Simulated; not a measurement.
# In2S2 bilayer (AB) in a perpendicular field, part 2 of 2

Aim: how the In2S2 bilayer (AB) screens a field along its normal, and what the field does to its bands. A positive field points along +c.

Plane-wave DFT, PBE-D3(BJ), built-in PAW.

So far. Step 2 (Relaxation): The lattice constant a goes from 3.900 to 3.878 Å.

**3. Atoms held, field 0, start network**

A sawtooth potential applies the field, turning back in the middle of the vacuum. With the dipole correction the typed value is the field outside the slab. The induced dipole is small, so the SCF threshold is tight.

The cell differs from the one that the last finished run ended in (c 57.025 → 31.227 Å).

The input, input.yaml:

```yaml
crystal:
  lattice:
    - [3.8775480626, 0.0, 0.0]
    - [-1.9387740313, 3.3580551266, 0.0]
    - [0.0, 0.0, 31.2268906519]
  atoms:
    - { symbol: S, position: [0.3333333333, 0.6666666667, 0.2882131334] }
    - { symbol: In, position: [0.0, 0.0, 0.3263771522] }
    - { symbol: In, position: [0.0, 0.0, 0.4159584179] }
    - { symbol: S, position: [0.3333333333, 0.6666666667, 0.4538822769] }
    - { symbol: S, position: [0.6666666667, 0.3333333333, 0.5460967754] }
    - { symbol: In, position: [0.3333333333, 0.6666666667, 0.5840411648] }
    - { symbol: In, position: [0.3333333333, 0.6666666667, 0.6736245164] }
    - { symbol: S, position: [0.6666666667, 0.3333333333, 0.7117868666] }
kpoints:
  mp_grid: { grid: [12, 12, 1] }
  band_path:
    path: [[0, 0, 0], [0.5, 0, 0], [0.33333333, 0.33333333, 0], [0, 0, 0]]
    npoints: 16
hamiltonian:
  xc: pbe
  dispersion: d3bj
scf:
  occupations: { method: fermi_dirac, width: 0.02585 }
  convergence: { dr2_threshold: 1.0e-10 }
efield:
  axis: 3
  dipole_correction: true
  ramp_position: 0.97
  ramp_width: 0.06
  amplitude: 0
output:
  dos: { projected: true, e_range: [-6, 5] }
  write_potential: true
  write_density: true
  volumetric_format: npy
  elf: true
```

The run is started by

```bash
$ dft run input.yaml --threads 4 --pin off --max-ram 8192MiB --backend cpu --events-out ev --progress --plain --runs-dir out
```

Numbers of over 12 decimals in the logs are rounded to 6 here.

Output:

```text
[...]
Crystal: 8 atoms, lattice volume = 406.606 Å³
Basis set: ecut = 420 eV, 8037 PW (Γ)
Bands: 46, of which v1, the nominal top of the filled ones, is band 38 counted from 1 (37 counted from 0)
Symmetry: 6 space group operations
[...]
k-points: 19 of 144 (time reversal used)
[...]
SCF iter   1: F=—  HF=-26005.787386 eV  |F-HF|=—  |Δ(HF+E_count)|=         —  Δρ=1.42e-3  dr2=4.71e-2  ethr=1.77e-3  p=-0.000 e·Å  D=-3.29e-5 V/Å  ΔV_dip=0.00 eV  dr2_dipole=1.90e-6  V_vac-E_F(+/−)=5.41/5.41 eV  ⟨swp⟩=9.8  Hψ=4193  notcnv=0  defer=1
efield: sawtooth ramp at fractional position 0.9700 (set: `efield.ramp_position`, or a place that a band, a saddle search or an elastic batch's reference lends), width 0.0600; the density the first Hamiltonian is built on has a dipole p = -0.000 e·Å; the dipole correction subtracts the counter field D = -3.29e-5 V/Å, which shifts the + side's vacuum level by +0.00 eV against the − side's; the planar-averaged density in the ramp window peaks in size at 6.0e-6 e/Å³
[...]
SCF iter   2: F=—  HF=-26005.785667 eV  |F-HF|=—  |Δ(HF+E_count)|=   1.72e-3  Δρ=1.05e-3  dr2=4.53e-2  ethr=6.20e-5  p=0.000 e·Å  D=1.93e-4 V/Å  ΔV_dip=-0.01 eV  dr2_dipole=2.75e-5  V_vac-E_F(+/−)=5.25/5.25 eV  ⟨swp⟩=3.2  Hψ=1646  notcnv=0  defer=64
[...]
SCF iter  12: F=-26005.781809 eV  HF=-26005.781809 eV  |F-HF|=0.00e0  |Δ(HF+E_count)|=  8.00e-11  Δρ=5.02e-8  dr2=2.03e-11  ethr=1.00e-12  p=-0.001 e·Å  D=-5.51e-4 V/Å  ΔV_dip=0.02 eV  dr2_dipole=2.21e-13  V_vac-E_F(+/−)=5.40/5.38 eV  ⟨swp⟩=10.3  Hψ=2403  notcnv=0
SCF 1 converged in 12 iterations: F = -26005.781809 eV  dr2 = 2.03e-11
[...]
NSCF: frozen V_eff on 49 k-points
efield: sawtooth ramp at fractional position 0.9700 (kept from the solve that this one continues, or follows in the run), width 0.0600; the density the first Hamiltonian is built on has a dipole p = -0.001 e·Å; the dipole correction subtracts the counter field D = -5.51e-4 V/Å, which shifts the + side's vacuum level by +0.02 eV against the − side's; the planar-averaged density in the ramp window peaks in size at 2.0e-7 e/Å³
[...]
SCF converged after 12 iterations
Free energy (F): -26005.781809 eV
[...]
Internal energy: -26005.781809 eV  (E = F + TS)
E sigma→0 (E₀):  -26005.781809 eV
Fermi energy:    0.902939 eV
Dipole field:    D = -0.000551 V/Å  (p = -0.001238 e·Å, saw-weighted, corrected)
Work function:   Φ+ = 5.3952 eV   Φ− = 5.3780 eV
Levels:          The Fermi level and band energies are counted from a zero that moves with the ramp; work functions are not
[...]
--- Band table (eV; the first three rows and the last of 19) ---
  k-point 0: bands = [... 34 lower, -0.7673, -0.7673, -0.5333, 0.1550, 1.5526, 2.1168, 3.1400, 3.1826, ... 4 higher]
  k-point 1: bands = [... 34 lower, -0.8776, -0.8317, -0.3812, 0.1895, 1.9060, 2.3352, 3.4638, 3.5168, ... 4 higher]
  k-point 2: bands = [... 34 lower, -1.0692, -1.0032, -0.2754, 0.1534, 2.4938, 2.7093, 3.7988, 3.8459, ... 4 higher]
  k-point 18: bands = [... 34 lower, -1.5859, -1.5009, -1.0295, -0.9171, 2.5817, 2.6131, 3.4109, 3.4177, ... 4 higher]
```

It took 48 s on 4 threads of Intel Xeon at 2.50GHz (Skylake/Cascade Lake), shared host; peak memory 1.1 GiB.

This step gave:

| Quantity | Value |
| --- | --- |
| gap on the k-mesh | 1.363 eV |
| dipole along the normal | -0.001238 e·Å |
| gap along the path | 1.360 eV |
| smallest direct gap along the path | 1.398 eV |
| ionisation energy, upper face | 6.105 eV |
| electron affinity, upper face | 4.746 eV |
| gap, the smaller of path and mesh | 1.360 eV |

Running mean over a fixed 2.7 Å (it still follows the layers) of the planar mean; the ramp of the sawtooth is left out. Table of electron's electrostatic potential energy less the Fermi level by z:

| z (Å) | electron's electrostatic potential energy less the Fermi level (eV) |
| --- | --- |
| 4 | 5.38 |
| 5 | 5.38 |
| 6 | 5.35 |
| 7 | 4.75 |
| 8 | 1.22 |
| 9 | -3.58 |
| 10 | -5.40 |
| 11 | -3.06 |
| 12 | -2.86 |
| 13 | -5.09 |
| 14 | -4.42 |
| 15 | -0.168 |
| 16 | 0.405 |
| 17 | -3.44 |
| 18 | -5.50 |
| 19 | -3.15 |
| 20 | -2.80 |
| 21 | -4.91 |
| 22 | -4.52 |
| 23 | 0.165 |
| 24 | 4.23 |
| 25 | 5.34 |
| 26 | 5.39 |
| 27 | 5.40 |
| 28 | 5.40 |

The density of states has structure finer than the step of the table below, so its rows give means over 0.25 eV, whole bins alone (the curve runs from -6 to 2.63 eV). Peaks (eV: height): -5.720: 13.9, -4.180: 11.2, -3.880: 13.4, -3.550: 10.4, -3.050: 13.2, -2.640: 15.6, -2.390: 21.0.

The density of states by energy, zero at the Fermi level of the run, which the smearing sets inside the gap; means over each step:

energy (eV), density of states (states/eV a cell) and a bar:
```
    -5.75        5.6 ###############
    -5.50        2.4 ######
    -5.25        1.6 ####
    -5.00        1.3 ###
    -4.75        1.1 ###
    -4.50        1.1 ###
    -4.25        3.1 ########
    -4.00        4.5 ############
    -3.75        6.0 ################
    -3.50        5.9 ################
    -3.25        5.4 ##############
    -3.00       10.0 ##########################
    -2.75        9.6 #########################
    -2.50       11.4 ##############################
    -2.25        6.7 ##################
    -2.00        3.7 ##########
    -1.75        6.3 #################
    -1.50        3.2 ########
    -1.25        4.8 #############
    -1.00        1.4 ####
    -0.75        1.5 ####
    -0.50        0.0 
    -0.25        0.0 
     0.00        0.0 
     0.25        0.0 
     0.50        0.0 
     0.75        0.1 
     1.00        0.2 #
     1.25        0.7 ##
     1.50        2.8 #######
     1.75        6.9 ##################
     2.00        8.4 ######################
     2.25        6.1 ################
     2.50        3.9 ##########
```

Projected DOS per atom over height of the atomic layer and energy from the Fermi level. Layers: S In In S S In In S from below.

Ten even steps from '0' (0.00 states/eV) to '9' (2.38 states/eV), each cell a mean:
```
12211231
34433443
23322331
00000000
00000000
00000000
00000000
00000000
00000000
20122102
11112111
31133114
60178106
92177129
72166127
42133113
21255213
10011001
00000000
00000000
10011001
21121112
```
Columns: height of the atomic layer (Å) from 9 to 22.2 (not evenly spaced); rows upwards: energy from the Fermi level (eV) from -5.96 to 2.59.

Electronic bands along the path, in eV, zero at the Fermi level of the run, which the smearing sets inside the gap:

| point | band 35 | band 36 | band 37 | band 38 | band 39 | band 40 | band 41 | band 42 |
| --- | --- | --- | --- | --- | --- | --- | --- | --- |
| Γ | -1.67 | -1.67 | -1.44 | -0.75 | 0.65 | 1.21 | 2.24 | 2.28 |
| halfway | -2.21 | -2.13 | -1.16 | -0.94 | 1.88 | 2.02 | 2.22 | 2.40 |
| M | -2.61 | -2.53 | -1.87 | -1.76 | 1.27 | 1.40 | 1.73 | 1.87 |
| halfway | -2.59 | -2.41 | -1.80 | -1.79 | 1.70 | 1.75 | 2.16 | 2.30 |
| K | -2.49 | -2.40 | -1.93 | -1.82 | 1.68 | 1.71 | 2.51 | 2.51 |
| halfway | -2.58 | -2.42 | -1.15 | -1.04 | 2.19 | 2.28 | 2.55 | 2.60 |
| Γ | -1.67 | -1.67 | -1.44 | -0.75 | 0.65 | 1.21 | 2.24 | 2.28 |

ELF in the ca plane at fractional y = 0.667, with atoms of S and In within 0.2 Å of it. It is the smooth field of the valence electrons, not physical close to the nuclei.

Ten even steps from '0' (0.00) to '9' (0.92), each cell a mean:
```
00000000000000000012222222344322222210014677
00000000000000000000111222355322211000015777
00000000000000000122332222344322223321014677
00000000000000013567775322222222467775101454
00000000000000136899998631100124789998500122
00000000000001257998458752000025884599820012
00000000000001258997017752000025861189820012
00000000000000257998568752000025885699710012
00000000000000135899998631111123689998400122
00000000000000012467765322222222357764102455
```
Columns run along c (16.0 Å, from fractional 0.05 to 0.56 of the cell), rows up along a (3.9 Å). Atoms in or near the plane, at fractional coordinates: S at (0.29, 0.33), S at (0.45, 0.33).

Electrostatic potential energy in the ca plane at fractional y = 0.667, with atoms of S and In within 0.2 Å of it. With pseudopotentials it is smooth inside the atoms' cores, unlike the true potential.

Ten even steps from '0' (-33 eV) to '9' (6 eV), each cell a mean:
```
99999999999999999999988777899877788999999988
99999999999999999999987667888876778999999888
99999999999999999999988778899877788999999988
99999999999999999998888888999888888889999998
99999999999999999985236899999998863358999987
99999999999999999950002799999998710016999986
99999999999999999840101799999998600105999985
99999999999999999961003799999998710017999986
99999999999999999986447889999998864468999988
99999999999999999999888888899888888899999998
```
Columns run along c (16.0 Å, from fractional 0.05 to 0.56 of the cell; values clipped at the 3rd and 97th percentile), rows up along a (3.9 Å). Atoms in or near the plane, at fractional coordinates: S at (0.29, 0.33), S at (0.45, 0.33).

Valence density in the ca plane at fractional y = 0.667, with atoms of S and In within 0.2 Å of it. It is the smooth field of the valence electrons, not physical close to the nuclei.

Ten even steps from '0' (0.0 e/Å³) to '9' (1.1 e/Å³), each cell a mean:
```
00000000000000000000011221100112211000000122
00000000000000000000011221100112210000000122
00000000000000000000111211000112211100000122
00000000000000000012332210000011233321000012
00000000000000000136885210000001368852000012
00000000000000000269888410000001498895100013
00000000000000000279359410000002594496200013
00000000000000000159898410000001489995100002
00000000000000000125775210000001357742000011
00000000000000000001222211000011222210000112
```
Columns run along c (16.0 Å, from fractional 0.05 to 0.56 of the cell), rows up along a (3.9 Å). Atoms in or near the plane, at fractional coordinates: S at (0.29, 0.33), S at (0.45, 0.33).

The gap is 1.36 eV, with the valence edge 6.11 eV and the conduction edge 4.75 eV under the upper vacuum level.

**4. Atoms held, field 0.1 V/Å**

input.yaml, as its differences from that of step 3:

```diff
@@ -28,7 +28,6 @@
   dipole_correction: true
-  ramp_position: 0.97
-  ramp_width: 0.06
-  amplitude: 0
+  ramp_position: 0.96
+  ramp_width: 0.0801
+  amplitude: 0.1
 output:
-  dos: { projected: true, e_range: [-6, 5] }
   write_potential: true
@@ -36,2 +35 @@
   volumetric_format: npy
-  elf: true
```

Output:

```text
[...]
Crystal: 8 atoms, lattice volume = 406.606 Å³
Basis set: ecut = 420 eV, 8037 PW (Γ)
Bands: 46, of which v1, the nominal top of the filled ones, is band 38 counted from 1 (37 counted from 0)
Symmetry: 6 space group operations
[...]
k-points: 19 of 144 (time reversal used)
[...]
k-point 0: bands = [... 34 lower, -0.7118, -0.7118, -0.5413, 0.1620, 1.5425, 2.1261, 3.0880, 3.2331, ... 4 higher]
  k-point 1: bands = [... 34 lower, -0.8572, -0.7828, -0.3878, 0.1971, 1.8931, 2.3472, 3.4147, 3.5643, ... 4 higher]
  k-point 2: bands = [... 34 lower, -1.0445, -0.9648, -0.2842, 0.1627, 2.4716, 2.7301, 3.7524, 3.8912, ... 4 higher]
  k-point 18: bands = [... 34 lower, -1.6485, -1.4390, -1.0893, -0.8677, 2.5537, 2.6356, 3.3571, 3.4711, ... 4 higher]
[key lines of the parts left out:]
SCF converged after 14 iterations
Free energy (F): -26005.786604 eV
Fermi energy:    0.902040 eV
Dipole field:    D = 0.043237 V/Å  (p = 0.097155 e·Å, saw-weighted, corrected)
```

It took 53 s on 4 threads; peak memory 1 GiB.

The dipole is 0.0972 e·Å, 0.0984 e·Å from its value without field, and the gap 1.342 eV.

**5. Atoms held, field -0.1 V/Å**

input.yaml, as its differences from that of step 4:

```diff
@@ -30,3 +30,3 @@
   ramp_width: 0.0801
-  amplitude: 0.1
+  amplitude: -0.1
 output:
```

Output:

```text
[...]
Crystal: 8 atoms, lattice volume = 406.606 Å³
Basis set: ecut = 420 eV, 8037 PW (Γ)
Bands: 46, of which v1, the nominal top of the filled ones, is band 38 counted from 1 (37 counted from 0)
Symmetry: 6 space group operations
[...]
k-points: 19 of 144 (time reversal used)
[...]
k-point 0: bands = [... 34 lower, -0.7269, -0.7269, -0.5357, 0.1557, 1.5513, 2.1176, 3.1137, 3.2102, ... 4 higher]
  k-point 1: bands = [... 34 lower, -0.8635, -0.7973, -0.3845, 0.1918, 1.9027, 2.3379, 3.4387, 3.5427, ... 4 higher]
  k-point 2: bands = [... 34 lower, -1.0504, -0.9778, -0.2811, 0.1584, 2.4843, 2.7182, 3.7651, 3.8789, ... 4 higher]
  k-point 18: bands = [... 34 lower, -1.5606, -1.5229, -0.9703, -0.9645, 2.5257, 2.6715, 3.3618, 3.4649, ... 4 higher]
[key lines of the parts left out:]
SCF converged after 14 iterations
Free energy (F): -26005.786852 eV
Fermi energy:    0.903930 eV
Dipole field:    D = -0.044337 V/Å  (p = -0.099626 e·Å, saw-weighted, corrected)
```

Wall time 42 s (4 threads); peak memory 1 GiB; 2.7 min of CPU time.

The dipole is -0.0996 e·Å, -0.0984 e·Å from its value without field, and the gap 1.355 eV.

**6. Atoms held, field 0.2 V/Å**

input.yaml, as its differences from that of step 5:

```diff
@@ -30,3 +30,3 @@
   ramp_width: 0.0801
-  amplitude: -0.1
+  amplitude: 0.2
 output:
```

Output:

```text
[...]
Crystal: 8 atoms, lattice volume = 406.606 Å³
Basis set: ecut = 420 eV, 8037 PW (Γ)
Bands: 46, of which v1, the nominal top of the filled ones, is band 38 counted from 1 (37 counted from 0)
Symmetry: 6 space group operations
[...]
k-points: 19 of 144 (time reversal used)
[...]
k-point 0: bands = [... 34 lower, -0.6390, -0.6390, -0.5590, 0.1762, 1.5223, 2.1444, 3.0304, 3.2889, ... 4 higher]
  k-point 1: bands = [... 34 lower, -0.8310, -0.7118, -0.4034, 0.2137, 1.8662, 2.3715, 3.3568, 3.6201, ... 4 higher]
  k-point 2: bands = [... 34 lower, -1.0179, -0.8991, -0.3058, 0.1846, 2.4291, 2.7691, 3.6941, 3.9468, ... 4 higher]
  k-point 18: bands = [... 34 lower, -1.7099, -1.3753, -1.1496, -0.8171, 2.4936, 2.6866, 3.3044, 3.5209, ... 4 higher]
[key lines of the parts left out:]
SCF converged after 14 iterations
Free energy (F): -26005.801242 eV
Fermi energy:    0.901275 eV
Dipole field:    D = 0.087054 V/Å  (p = 0.195614 e·Å, saw-weighted, corrected)
```

Wall time 43 s (4 threads); peak memory 1 GiB; 2.7 min of CPU time.

The dipole is 0.196 e·Å, 0.197 e·Å from its value without field, and the gap 1.304 eV.

**7. Single point, field 0.3 V/Å**

input.yaml, as its differences from that of step 6:

```diff
@@ -28,5 +28,5 @@
   dipole_correction: true
-  ramp_position: 0.96
-  ramp_width: 0.0801
-  amplitude: 0.2
+  ramp_position: 0.9577
+  ramp_width: 0.0847
+  amplitude: 0.3
 output:
```

Output:

```text
[...]
Crystal: 8 atoms, lattice volume = 406.606 Å³
Basis set: ecut = 420 eV, 8037 PW (Γ)
Bands: 46, of which v1, the nominal top of the filled ones, is band 38 counted from 1 (37 counted from 0)
Symmetry: 6 space group operations
[...]
k-points: 19 of 144 (time reversal used)
[...]
k-point 0: bands = [... 34 lower, -0.5851, -0.5650, -0.5650, 0.1962, 1.4939, 2.1696, 2.9727, 3.3446, ... 4 higher]
  k-point 1: bands = [... 34 lower, -0.8002, -0.6386, -0.4260, 0.2376, 1.8291, 2.4043, 3.2978, 3.6760, ... 4 higher]
  k-point 2: bands = [... 34 lower, -0.9881, -0.8280, -0.3368, 0.2157, 2.3771, 2.8154, 3.6343, 4.0019, ... 4 higher]
  k-point 18: bands = [... 34 lower, -1.7470, -1.3102, -1.2100, -0.7662, 2.4329, 2.7334, 3.2542, 3.5651, ... 4 higher]
[key lines of the parts left out:]
SCF converged after 14 iterations
Free energy (F): -26005.825728 eV
Fermi energy:    0.900611 eV
Dipole field:    D = 0.130906 V/Å  (p = 0.294153 e·Å, saw-weighted, corrected)
```

It took 40 s on 4 threads; peak memory 1 GiB; 2.6 min of CPU time.

The dipole is 0.294 e·Å, 0.295 e·Å from its value without field, and the gap 1.250 eV.

**8. Response, atoms held**

This step: plane-wave DFT, PBE-D3(BJ), built-in PAW; response to a field along the normal, atoms held.

The dipoles give the slope, and the difference of two potentials shows where the field is screened.

This step gave:

```
equivalent conductor thickness p/(ε₀AE) : 13.67 Å
distance between the outer atoms        : 13.23 Å
```

Dipole of the cell against applied field:

| applied field (V/Å) | dipole of the cell (e·Å) |
| --- | --- |
| -0.100 | -0.0996 |
| 0.000 | -0.00124 |
| 0.100 | 0.0972 |
| 0.200 | 0.196 |
| 0.300 | 0.294 |

Local field over the applied field, running mean. From the potentials at -0.1 and 0.1 V/Å; running mean over 2.8 Å. Local field over applied field against z:

| z (Å) | local field over applied field |
| --- | --- |
| 5 | 0.996 |
| 6 | 0.968 |
| 7 | 0.816 |
| 8 | 0.512 |
| 9 | 0.213 |
| 10 | 0.0866 |
| 11 | 0.0815 |
| 12 | 0.0877 |
| 13 | 0.0752 |
| 14 | 0.143 |
| 15 | 0.265 |
| 16 | 0.278 |
| 17 | 0.171 |
| 18 | 0.0825 |
| 19 | 0.0794 |
| 20 | 0.0902 |
| 21 | 0.0782 |
| 22 | 0.167 |
| 23 | 0.437 |
| 24 | 0.754 |
| 25 | 0.951 |
| 26 | 0.994 |
| 27 | 0.999 |

Electrons, planar mean, per unit field. Induced electron density against z:

| z (Å) | induced electron density (e/Å³ per V/Å) |
| --- | --- |
| 4.5 | 3.6e-6 |
| 5.0 | 1.2e-5 |
| 5.5 | 3.8e-5 |
| 6.0 | 1.2e-4 |
| 6.5 | 3.4e-4 |
| 7.0 | 9.1e-4 |
| 7.5 | 0.00214 |
| 8.0 | 0.00349 |
| 8.5 | 0.00243 |
| 9.0 | 8.3e-4 |
| 9.5 | 5.3e-4 |
| 10.0 | -7.3e-4 |
| 10.5 | -6.5e-4 |
| 11.0 | 7.9e-4 |
| 11.5 | 2.6e-4 |
| 12.0 | -8.2e-4 |
| 12.5 | 1.0e-4 |
| 13.0 | 9.7e-4 |
| 13.5 | -1.1e-4 |
| 14.0 | -6.2e-4 |
| 14.5 | -0.00136 |
| 15.0 | -0.00224 |
| 15.5 | -5.7e-4 |
| 16.0 | 0.00174 |
| 16.5 | 0.00204 |
| 17.0 | 7.5e-4 |
| 17.5 | 4.5e-4 |
| 18.0 | -5.2e-4 |
| 18.5 | -7.4e-4 |
| 19.0 | 6.5e-4 |
| 19.5 | 3.4e-4 |
| 20.0 | -8.1e-4 |
| 20.5 | -5.6e-5 |
| 21.0 | 0.00108 |
| 21.5 | -2.6e-5 |
| 22.0 | -8.1e-4 |
| 22.5 | -0.00142 |
| 23.0 | -0.00343 |
| 23.5 | -0.00286 |
| 24.0 | -0.00137 |
| 24.5 | -5.4e-4 |
| 25.0 | -1.9e-4 |
| 25.5 | -6.4e-5 |
| 26.0 | -2.0e-5 |
| 26.5 | -6.2e-6 |
| 27.0 | -1.9e-6 |

The smaller of the gaps on the path and on the k-mesh, counted as 0 under 0.03 eV. Gap against applied field:

| applied field (V/Å) | gap (eV) |
| --- | --- |
| -0.100 | 1.36 |
| 0.000 | 1.36 |
| 0.100 | 1.34 |
| 0.200 | 1.30 |
| 0.300 | 1.25 |

By hand: between -0.1 and 0.1 V/Å the dipole changes by 0.1968 e·Å, a slope of 0.9839 e·Å²/V. A perfect conductor of thickness t has p = ε₀AEt, so t = 180.95 × 0.9839 / 13.021 = 13.67 Å (e/ε₀ = 180.95 V·Å, A in Å²).

The induced dipole is that of a conductor 13.67 Å thick.

**9. Summary of results**

| Quantity | Value |
| --- | --- |
| gap without field | 1.36 eV |
| ionisation energy, upper face | 6.11 eV |
| electron affinity, upper face | 4.75 eV |
| equivalent conductor thickness, atoms held | 13.7 Å |

The induced dipole equals that of a perfect conductor 13.67 Å thick, while the outer atoms lie 13.23 Å apart; an out-of-plane ε follows only once a thickness t is chosen, by 1 − 1/ε = 13.67 Å / t. The gap goes from 1.36 eV to 1.25 eV at 0.3 V/Å. Semilocal functionals give gaps that are too small, and excitons are not included. Spin-orbit coupling is left out, which matters for the bands of elements this heavy.

[Logs are printed without paths, hosts, clocks, repeated set-up lines and the standing remarks that a program may print on its own settings, such as how far it seeks lower states.]

[Hosts, paths, dates, database ids (printed as entryN), source tags and the programs' standing remarks are cut or masked in the printed files.]

[Maps of the electrostatic potential energy from the program leave out the sawtooth potential of an applied field or a dipole correction, so their vacuum need not be flat; planar profiles and work functions include it.]
